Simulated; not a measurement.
# 1T-BiSCl monolayer in a perpendicular field

Aim: how the 1T-BiSCl monolayer screens a field along its normal, and what the field does to its bands. A positive field points along +c.

Program: an electronic-structure code. Level of theory: plane-wave DFT, PBEsol-D3(BJ), built-in PAW, in the first sound run; inputs show where later runs differ. Results are calculated unless marked as measured.

This is a report of a sequence of runs, with most program output left out.

## (1) The starting structure

The cell holds 3 atoms: 1 Cl, 1 Bi and 1 S. Cell: a = 4.080 Å, b = 4.080 Å, c = 36.609 Å, α = 90.0°, β = 90.0°, γ = 120.0°. Vacuum lies along c.

Coordinates:

```cif
data_structure
_symmetry_space_group_name_H-M 'P 1'
_symmetry_Int_Tables_number 1
_cell_length_a 4.0797
_cell_length_b 4.0797
_cell_length_c 36.6092
_cell_angle_alpha 90.000
_cell_angle_beta 90.000
_cell_angle_gamma 120.000
_cell_volume 527.70
loop_
_atom_site_label
_atom_site_type_symbol
_atom_site_fract_x
_atom_site_fract_y
_atom_site_fract_z
_atom_site_occupancy
Cl1 Cl 0.66667 0.33333 0.46163 1
Bi2 Bi 0.00000 0.00000 0.50104 1
S3 S 0.33333 0.66667 0.53837 1
```

## (2) Relaxing the slab

The starting cell is a guess, so the in-plane lattice and the atoms are relaxed first, with the slab cut off from its images along the normal.

Input file input.yaml:

```yaml
crystal:
  lattice:
    - [4.07975, 0.0, 0.0]
    - [-2.039875, 3.5331671411, 0.0]
    - [0.0, 0.0, 36.6092341162]
  atoms:
    - { symbol: Cl, position: [0.6666666667, 0.3333333333, 0.4616321649] }
    - { symbol: Bi, position: [0.0, 0.0, 0.5010370668] }
    - { symbol: S, position: [0.3333333333, 0.6666666667, 0.5383678351] }
  periodic: [true, true, false]
kpoints:
  mp_grid: { grid: [12, 12, 1] }
hamiltonian:
  xc: pbesol
  dispersion: d3bj
scf:
  occupations: { method: fermi_dirac, width: 0.05 }
  convergence: { dr2_threshold: 1.0e-09 }
relax:
  f_tol: 0.004
  max_steps: 90
  cell: {}
output:
  write_potential: true
  write_density: true
  volumetric_format: npy
```

Launch:

```console
$ dft run input.yaml --threads 2 --pin off --max-ram 3072MiB --backend cpu --events-out ev --progress --plain --runs-dir out
```

Run time: 64 s. Hardware: 2 threads of Arm Neoverse V2, shared host; peak memory 0.72 GiB; 2.1 min of CPU time.

Relaxation path:

```tsv
step	energy less that of the first step (eV)	largest force component (eV/Å)	volume (Å³)
1	0.0000	1.2375	527.70
2	-0.1508	0.3623	526.74
3	-0.1755	0.3605	511.43
4	-0.1917	0.1220	503.52
5	-0.1957	0.0250	493.80
6	-0.1958	0.0012	495.02
7*	-0.1953	0.0013	495.02
```

Relaxation steps marked * repeat the geometry before them on a plane-wave basis chosen anew for their cell, so energy and pressure can jump there.

Forces are held to the 6 operations that the run works with; a distortion that breaks them can't arise in this run.

```tsv
cell as run	before	after	change
a (Å)	4.080	3.951	-3.1 %
b (Å)	4.080	3.951	-3.1 %
```

The atoms that moved most (Å, along periodic axes as changes of fractional coordinates times the final cell, across vacuum about the mean position):

```tsv
atom	dx	dy	dz	length
Cl1	0.000	0.000	-0.244	0.244
S3	0.000	0.000	0.165	0.165
Bi2	0.000	0.000	0.079	0.079
```

Final coordinates:

```cif
data_structure
_symmetry_space_group_name_H-M 'P 1'
_symmetry_Int_Tables_number 1
_cell_length_a 3.9514
_cell_length_b 3.9514
_cell_length_c 36.6092
_cell_angle_alpha 90.000
_cell_angle_beta 90.000
_cell_angle_gamma 120.000
_cell_volume 495.02
loop_
_atom_site_label
_atom_site_type_symbol
_atom_site_fract_x
_atom_site_fract_y
_atom_site_fract_z
_atom_site_occupancy
Cl1 Cl 0.66667 0.33333 0.45497 1
Bi2 Bi 0.00000 0.00000 0.50321 1
S3 S 0.33333 0.66667 0.54286 1
```

This step gave:

```
gap on the k-mesh : 1.840 eV
```

The lattice constant a goes from 4.080 to 3.951 Å.

## (3) Single point, field 0

A sawtooth potential applies the field, turning back in the middle of the vacuum. With the dipole correction the typed value is the field outside the slab. The induced dipole is small, so the SCF threshold is tight.

The cell differs from the one that the last finished run ended in (c 36.609 → 21.218 Å).

Input file input.yaml:

```yaml
crystal:
  lattice:
    - [3.951384507, 0.0, 0.0]
    - [-1.9756922535, 3.4219993631, 0.0]
    - [0.0, 0.0, 21.2178299993]
  atoms:
    - { symbol: Cl, position: [0.6666666667, 0.3333333333, 0.4241715576] }
    - { symbol: Bi, position: [0.0, 0.0, 0.5074037964] }
    - { symbol: S, position: [0.3333333333, 0.6666666667, 0.5758284424] }
kpoints:
  mp_grid: { grid: [12, 12, 1] }
  band_path:
    path: [[0, 0, 0], [0.5, 0, 0], [0.33333333, 0.33333333, 0], [0, 0, 0]]
    npoints: 16
hamiltonian:
  xc: pbesol
  dispersion: d3bj
scf:
  occupations: { method: fermi_dirac, width: 0.05 }
  convergence: { dr2_threshold: 1.0e-10 }
efield:
  axis: 3
  dipole_correction: true
  ramp_position: 0.97
  ramp_width: 0.06
  amplitude: 0
output:
  dos: { projected: true, e_range: [-6, 5] }
  bader: true
  write_potential: true
  write_density: true
  volumetric_format: npy
  elf: true
```

Wall time 17 s (2 threads); peak memory 0.49 GiB; 33 s of CPU time.

Numbers from this step:

- dipole along the normal: 0.01739 e·Å
- gap along the path: 1.820 eV
- smallest direct gap along the path: 2.171 eV
- step between the vacuum levels: -0.2327 eV
- ionisation energy, upper face: 6.632 eV
- electron affinity, upper face: 4.812 eV
- ionisation energy, lower face: 6.865 eV
- gap, the smaller of path and mesh: 1.820 eV

Running mean over a fixed 2.5 Å (it still follows the layers) of the planar mean; the ramp of the sawtooth is left out. Table of electron's electrostatic potential energy less the Fermi level by z:

z (Å), electron's electrostatic potential energy less the Fermi level (eV) and a bar from the least value:
```
      3.0       5.89 ##############################
      3.5       5.89 ##############################
      4.0       5.89 ##############################
      4.5       5.89 ##############################
      5.0       5.89 ##############################
      5.5       5.89 ##############################
      6.0       5.88 ##############################
      6.5       5.83 ##############################
      7.0       5.56 #############################
      7.5       4.41 ###########################
      8.0       2.51 #######################
      8.5       0.85 ###################
      9.0      -1.04 ###############
      9.5      -4.34 ########
     10.0      -6.89 ##
     10.5      -7.46 #
     11.0      -7.94 
     11.5      -7.73 
     12.0      -4.88 #######
     12.5      -1.37 ##############
     13.0       1.05 ####################
     13.5       3.15 ########################
     14.0       4.82 ############################
     14.5       5.48 #############################
     15.0       5.62 #############################
     15.5       5.65 #############################
     16.0       5.65 #############################
     16.5       5.66 #############################
     17.0       5.66 #############################
     17.5       5.66 #############################
     18.0       5.66 #############################
```

The density of states has structure finer than the step of the table below, so its rows give means over 0.25 eV, whole bins alone (the curve runs from -6 to 2.82 eV). Peaks (eV: height): -5.040: 6.82, -3.790: 6.45, -2.720: 10.6, -2.470: 12.8, -2.310: 26.2, -1.010: 8.99, 2.740: 4.92.

The density of states by energy, zero at the Fermi level of the run, which the smearing sets inside the gap; means over each step:

```tsv
energy (eV)	density of states (states/eV a cell)
-5.50	0
-5.25	1.42
-5.00	2.81
-4.75	1.61
-4.50	2.37
-4.25	2.35
-4.00	3.28
-3.75	4.27
-3.50	2.41
-3.25	1.94
-3.00	1.61
-2.75	2.90
-2.50	4.87
-2.25	6.91
-2.00	1.01
-1.75	0.702
-1.50	1.99
-1.25	3.05
-1.00	2.25
-0.75	0
-0.50	0
-0.25	0
0.00	0
0.25	0
0.50	0
0.75	0.00216
1.00	0.138
1.25	0.252
1.50	0.410
1.75	1.71
2.00	1.97
2.25	1.81
2.50	2.62
```

Projected DOS per atom over height of the atomic layer and energy from the Fermi level. Layers: Cl Bi S from below.

Ten even steps from '0' (0.00 states/eV) to '9' (2.86 states/eV), each cell a mean:
```
052
031
041
000
000
000
000
000
000
103
215
001
609
708
300
511
732
421
321
222
000
000
```
Columns: height of the atomic layer (Å) from 9 to 12.2 (not evenly spaced); rows upwards: energy from the Fermi level (eV) from -5.96 to 2.77.

Electronic bands along the path, in eV, zero at the Fermi level of the run, which the smearing sets inside the gap:

```tsv
point	band 11	band 12	band 13	band 14	band 15	band 16	band 17	band 18
Γ	-2.85	-1.93	-1.93	-1.33	0.84	2.41	2.41	5.27
halfway	-3.39	-2.47	-2.16	-1.17	1.71	3.03	3.06	5.66
M	-3.84	-2.43	-2.33	-1.79	1.80	3.37	3.53	5.23
halfway	-3.94	-2.64	-2.36	-1.45	2.50	3.06	3.66	5.79
K	-4.43	-2.71	-2.34	-1.32	2.74	3.24	3.82	6.98
halfway	-3.26	-2.58	-2.33	-1.07	2.36	2.55	3.28	5.84
Γ	-2.85	-1.93	-1.93	-1.33	0.84	2.41	2.41	5.27
```

Valence density in the ca plane at fractional y = 0.000, with atoms of Bi within 0.2 Å of it. It is the smooth field of the valence electrons, not physical close to the nuclei.

Ten steps, logarithmic in the rise over the least value, from '0' (0.0 e/Å³) to '9' (7.6 e/Å³), each cell a mean:
```
00000000000000002469997420000000000000000000
00000000000000011347775321000000000000000000
00000000000000112233443221100000000000000000
00000000000001222222222332110000000000000000
00000000000001233211122333210000000000000000
00000000000001233211122332210000000000000000
00000000000001122222332222100000000000000000
00000000000000111235654221000000000000000000
00000000000000011368986311000000000000000000
00000000000000002479997420000000000000000000
```
Columns run along c (16.0 Å, from fractional 0.16 to 0.92 of the cell), rows up along a (4.0 Å). Atoms in or near the plane, at fractional coordinates: Bi at (0.51, 0.00).

ELF in the ca plane at fractional y = 0.000, with atoms of Bi within 0.2 Å of it. It is the smooth field of the valence electrons, not physical close to the nuclei.

Ten even steps from '0' (0.00) to '9' (0.77), each cell a mean:
```
00000000000000000000146311442100000000000000
00000000000000000001125655532210000000000000
00000000000000001244322444345543100000000000
00000000000000013688852122468886410000000000
00000000000000014799973112589997521000000000
00000000000000014689963112579987420000000000
00000000000000002467632233356765210000000000
00000000000000000122123555433321000000000000
00000000000000000000135533542100000000000000
00000000000000000000256322452100000000000000
```
Columns run along c (16.0 Å, from fractional 0.09 to 0.84 of the cell), rows up along a (4.0 Å). Atoms in or near the plane, at fractional coordinates: Bi at (0.51, 0.00).

Electrostatic potential energy in the ca plane at fractional y = 0.000, with atoms of Bi within 0.2 Å of it. With pseudopotentials it is smooth inside the atoms' cores, unlike the true potential.

Ten even steps from '0' (-42 eV) to '9' (4 eV), each cell a mean:
```
99999999999999999999973000047999999999999999
99999999999999999999986200368999999999999999
99999999999999999999988766788999999999999999
99999999999999999999999888888999999999999999
99999999999999999999999999988899999999999999
99999999999999999999999988988899999999999999
99999999999999999999998877889999999999999999
99999999999999999999987523578999999999999999
99999999999999999999974000158999999999999999
99999999999999999999872000047999999999999999
```
Columns run along c (16.0 Å, from fractional 0.09 to 0.84 of the cell; values clipped at the 3rd and 97th percentile), rows up along a (4.0 Å). Atoms in or near the plane, at fractional coordinates: Bi at (0.51, 0.00).

The gap is 1.82 eV, with the valence edge 6.63 eV and the conduction edge 4.81 eV under the upper vacuum level. Spin-orbit coupling, left out in this run, matters for the bands of elements this heavy.

## (4) Single point, field 0.05 V/Å

Edit input.yaml of step 3 so:

```diff
@@ -25,6 +25,4 @@
   ramp_width: 0.06
-  amplitude: 0
+  amplitude: 0.05
 output:
-  dos: { projected: true, e_range: [-6, 5] }
-  bader: true
   write_potential: true
@@ -32,2 +30 @@
   volumetric_format: npy
-  elf: true
```

Wall time 9.7 s (2 threads); peak memory 0.48 GiB.

The dipole is 0.0350 e·Å, 0.0176 e·Å from its value without field, and the gap 1.816 eV.

## (5) Single point, field -0.05 V/Å

Edit input.yaml of step 4 so:

```diff
@@ -25,3 +25,3 @@
   ramp_width: 0.06
-  amplitude: 0.05
+  amplitude: -0.05
 output:
```

Elapsed: 9.5 s, on 2 threads; peak memory 0.47 GiB.

The dipole is -2.2e-4 e·Å, -0.0176 e·Å from its value without field, and the gap 1.824 eV.

## (6) Atoms held, field 0.1 V/Å

Edit input.yaml of step 5 so:

```diff
@@ -25,3 +25,3 @@
   ramp_width: 0.06
-  amplitude: -0.05
+  amplitude: 0.1
 output:
```

Elapsed: 9.5 s, on 2 threads; peak memory 0.47 GiB; 19 s of CPU time.

The dipole is 0.0526 e·Å, 0.0352 e·Å from its value without field, and the gap 1.812 eV.

## (7) Atoms held, field 0.2 V/Å

Edit input.yaml of step 6 so:

```diff
@@ -25,3 +25,3 @@
   ramp_width: 0.06
-  amplitude: 0.1
+  amplitude: 0.2
 output:
```

It took 9.6 s on 2 threads; peak memory 0.47 GiB.

The dipole is 0.0878 e·Å, 0.0704 e·Å from its value without field, and the gap 1.804 eV.

## (8) Single point, field 0.3 V/Å

Edit input.yaml of step 7 so:

```diff
@@ -25,4 +25,6 @@
   ramp_width: 0.06
-  amplitude: 0.2
+  amplitude: 0.3
 output:
+  dos: { projected: true, e_range: [-6, 5] }
+  bader: true
   write_potential: true
@@ -30 +32,2 @@
   volumetric_format: npy
+  elf: true
```

It took 17 s on 2 threads; peak memory 0.47 GiB.

The dipole is 0.123 e·Å, 0.106 e·Å from its value without field, and the gap 1.796 eV.

## (9) Response, atoms held

This step: plane-wave DFT, PBEsol-D3(BJ), built-in PAW; response to a field along the normal, atoms held.

The dipoles give the slope, and the difference of two potentials shows where the field is screened.

This step gave:

| Item | Value |
| --- | --- |
| equivalent conductor thickness p/(ε₀AE) | 4.712 Å |
| distance between the outer atoms | 3.218 Å |

Dipole of the cell against applied field:

```tsv
applied field (V/Å)	dipole of the cell (e·Å)
-0.050	-2.2e-4
0.000	0.0174
0.050	0.0350
0.100	0.0526
0.200	0.0878
0.300	0.123
```

Local field over the applied field, running mean. From the potentials at -0.05 and 0.05 V/Å; running mean over 2.5 Å. Table of local field over applied field by z:

```tsv
z (Å)	local field over applied field
4.13	1.000
4.57	1.000
5.01	0.999
5.45	0.997
5.89	0.990
6.34	0.971
6.78	0.926
7.22	0.836
7.66	0.709
8.10	0.564
8.55	0.417
8.99	0.285
9.43	0.185
9.87	0.124
10.31	0.0865
10.90	0.0670
11.35	0.0751
11.79	0.113
12.23	0.202
12.67	0.339
13.11	0.497
13.56	0.652
14.00	0.792
14.44	0.896
14.88	0.956
15.32	0.983
15.77	0.994
16.21	0.998
16.65	0.999
17.09	1.000
```

Electrons, planar mean, per unit field. The induced electron density by z:

```tsv
z (Å)	induced electron density (e/Å³ per V/Å)
4.5	9.2e-7
5.0	3.6e-6
5.5	1.4e-5
6.0	5.1e-5
6.5	1.8e-4
7.0	5.7e-4
7.5	0.00162
8.0	0.00322
8.5	0.00274
9.0	0.00103
9.5	4.5e-4
10.0	-2.0e-5
10.5	2.8e-4
11.0	8.1e-4
11.5	-2.2e-4
12.0	-0.00101
12.5	-0.00170
13.0	-0.00336
13.5	-0.00272
14.0	-0.00125
14.5	-4.6e-4
15.0	-1.6e-4
15.5	-4.9e-5
16.0	-1.5e-5
16.5	-4.4e-6
17.0	-1.3e-6
```

The smaller of the gaps on the path and on the k-mesh, counted as 0 under 0.03 eV. The gap by applied field:

```tsv
applied field (V/Å)	gap (eV)
-0.050	1.82
0.000	1.82
0.050	1.82
0.100	1.81
0.200	1.80
0.300	1.80
```

By hand: between -0.05 and 0.05 V/Å the dipole changes by 0.03521 e·Å, a slope of 0.3521 e·Å²/V. A perfect conductor of thickness t has p = ε₀AEt, so t = 180.95 × 0.3521 / 13.522 = 4.71 Å (e/ε₀ = 180.95 V·Å, A in Å²).

The induced dipole is that of a conductor 4.71 Å thick.

## (10) With spin-orbit coupling

This step: plane-wave DFT, PBE, fully relativistic PAW with spin-orbit coupling.

Heavy atoms split their bands by spin-orbit coupling, so this run uses fully relativistic files and two-component states.

input.yaml, the sections that differ from step 8:

```yaml
hamiltonian:
  xc: pbe
  pseudopotentials: { kind: paw_fr }
magnetization:
  noncollinear: true
  spin_orbit: true
scf:
  occupations: { method: fermi_dirac, width: 0.05 }
  convergence: { dr2_threshold: 1.0e-09 }
efield:
  axis: 3
  dipole_correction: true
  ramp_position: 0.97
  ramp_width: 0.06
  amplitude: 0
output:
  write_potential: true
  write_density: true
  volumetric_format: npy
# crystal, kpoints: as in step 8
```

The job ended after 68 s (2 threads; peak memory 1.1 GiB; 2.2 min of CPU time).

This step gave:

* dipole along the normal: 0.02855 e·Å
* gap along the path: 1.327 eV
* smallest direct gap along the path: 1.582 eV
* step between the vacuum levels: -0.3820 eV
* ionisation energy, upper face: 6.541 eV
* electron affinity, upper face: 5.214 eV
* ionisation energy, lower face: 6.923 eV
* gap, the smaller of path and mesh: 1.327 eV

Electronic bands along the path, in eV, zero at the Fermi level of the run, which the smearing sets inside the gap:

```tsv
point	band 25	band 26	band 27	band 28	band 29	band 30	band 31	band 32
Γ	-1.64	-1.64	-1.09	-1.09	0.62	0.62	2.50	2.50
halfway	-1.94	-1.93	-0.97	-0.88	1.45	1.58	3.09	3.29
M	-2.09	-2.09	-1.51	-1.51	1.77	1.77	3.43	3.43
halfway	-2.14	-2.10	-1.20	-1.16	2.13	2.29	3.42	3.62
K	-2.15	-2.08	-1.06	-1.05	2.27	2.60	3.42	3.98
halfway	-2.10	-2.06	-0.86	-0.80	1.71	1.94	3.24	3.28
Γ	-1.64	-1.64	-1.09	-1.09	0.62	0.62	2.50	2.50
```

The gap is 1.33 eV, with the valence edge 6.54 eV and the conduction edge 5.21 eV under the upper vacuum level.

(Part 1 of 2 ends here.)

[Logs are printed without paths, hosts, clocks, repeated set-up lines and the standing remarks that a program may print on its own settings, such as how far it seeks lower states.]

[Hosts, paths, dates, database ids (printed as entryN), source tags and the programs' standing remarks are cut or masked in the printed files.]

[Maps of the electrostatic potential energy from the program leave out the sawtooth potential of an applied field or a dipole correction, so their vacuum need not be flat; planar profiles and work functions include it.]
